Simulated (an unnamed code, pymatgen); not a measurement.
**An unknown phase: cell and symmetry from its lines**

The list is the powder pattern of one crystalline phase, taken with Ag Kα (mean) X-rays, λ = 0.560885 Å. It contains Rh, Mg and B.

Simulated with pymatgen: kinematic powder X-ray diffraction, neutral independent atoms without anomalous dispersion, Lorentz-polarisation factor of an unpolarised beam without monochromator; no thermal factor. Listed are lines of intensity 0.5 or more between 0° and 25°.

```csv
2θ (°),I
3.844,58.8
7.692,5.8
7.915,10.8
8.801,39.2
11.045,9.4
11.202,4.5
11.548,5.6
11.847,19.6
13.602,100.0
14.016,12.4
15.418,17.7
15.868,32.6
16.115,7.7
16.332,8.0
17.353,2.7
17.655,2.6
17.755,2.5
18.173,12.3
19.098,2.1
19.306,1.1
19.374,4.0
19.669,5.4
20.894,4.1
21.231,7.8
22.194,24.0
22.375,3.9
22.513,11.5
22.847,3.0
23.597,2.2
23.823,1.1
23.898,0.5
24.214,2.6
24.564,1.0
```

Find the lattice, the cell and the symmetry.

A cell with tetragonal axes accounts for every line: 1/d² = (h² + k²)/a² + l²/c². Least squares over the listed lines gives 1/a² = 0.060560 and 1/c² = 0.014300 Å⁻².

| 2θ (°) | 1/d² obs | hkl | 1/d² calc |
| --- | --- | --- | --- |
| 3.844 | 0.01430 | 001 | 0.01430 |
| 7.692 | 0.05720 | 002 | 0.05720 |
| 7.915 | 0.06056 | 100 | 0.06056 |
| 8.801 | 0.07485 | 101 | 0.07486 |
| 11.045 | 0.11776 | 102 | 0.11776 |
| 11.202 | 0.12112 | 110 | 0.12112 |
| 11.548 | 0.12869 | 003 | 0.12870 |
| 11.847 | 0.13542 | 111 | 0.13542 |
| 13.602 | 0.17831 | 112 | 0.17832 |
| 14.016 | 0.18927 | 103 | 0.18926 |
| 15.418 | 0.22879 | 004 | 0.22880 |
| 15.868 | 0.24226 | 200 | 0.24224 |
| 16.115 | 0.24981 | 113 | 0.24982 |
| 16.332 | 0.25653 | 201 | 0.25654 |
| 17.353 | 0.28936 | 104 | 0.28936 |
| 17.655 | 0.29944 | 202 | 0.29944 |
| 17.755 | 0.30281 | 210 | 0.30280 |
| 18.173 | 0.31711 | 211 | 0.31710 |
| 19.098 | 0.34991 | 114 | 0.34992 |
| 19.306 | 0.35750 | 005 | 0.35750 |
| 19.374 | 0.36000 | 212 | 0.36000 |
| 19.669 | 0.37094 | 203 | 0.37094 |
| 20.894 | 0.41805 | 105 | 0.41806 |
| 21.231 | 0.43149 | 213 | 0.43150 |
| 22.194 | 0.47102 | 204 | 0.47104 |
| 22.375 | 0.47864 | 115 | 0.47862 |
| 22.513 | 0.48448 | 220 | 0.48448 |
| 22.847 | 0.49877 | 221 | 0.49878 |
| 23.597 | 0.53159 | 214 | 0.53160 |
| 23.823 | 0.54167 | 222 | 0.54168 |
| 23.898 | 0.54504 | 300 | 0.54504 |
| 24.214 | 0.55933 | 301 | 0.55934 |
| 24.564 | 0.57536 | 106 | 0.57536 |

Cell: a = 4.0636 Å, c = 8.3625 Å; volume 138.1 Å³.

In the true structure no condition holds for general hkl: the lattice is primitive. The space group sets no further condition on zones or rows. Absences alone leave P4, P-4, P4/m, P422, P4mm, P-42m, P-4m2 and P4/mmm; intensities must choose among them.

The lines alone don't give the cell's content. In the model, 1 formula unit of Mg6BRh fills the cell, 17.3 Å³ a site, density 3.12 g/cm³.

Structure used (Mg₆BRh, P4/mmm (no. 123)):

| site | atom | x | y | z |
| --- | --- | --- | --- | --- |
| 1b | Rh | 0 | 0 | 1/2 |
| 4i | Mg | 0 | 1/2 | 0.7525 |
| 1d | Mg | 1/2 | 1/2 | 1/2 |
| 1c | Mg | 1/2 | 1/2 | 0 |
| 1a | B | 0 | 0 | 0 |

A made-up structure: cell and coordinates come from a PBE relaxation of a made-up starting structure.

What the underlying runs cost (Mg6BRh), all on 4 threads of Arm Neoverse V2, shared host:

| program | run | level | atoms | k-mesh | cutoff | wall time |
| --- | --- | --- | --- | --- | --- | --- |
| pymatgen | X-ray powder pattern | – | – | – | – | 1.2 s |
| unnamed code | cell relaxation | PBE | 8 | 6×6×3 | 420 eV | 9.7 s |

[Logs are printed without paths, hosts, clocks, repeated set-up lines and the standing remarks that a program may print on its own settings, such as how far it seeks lower states.]

[A formula made up here can match a known compound.]
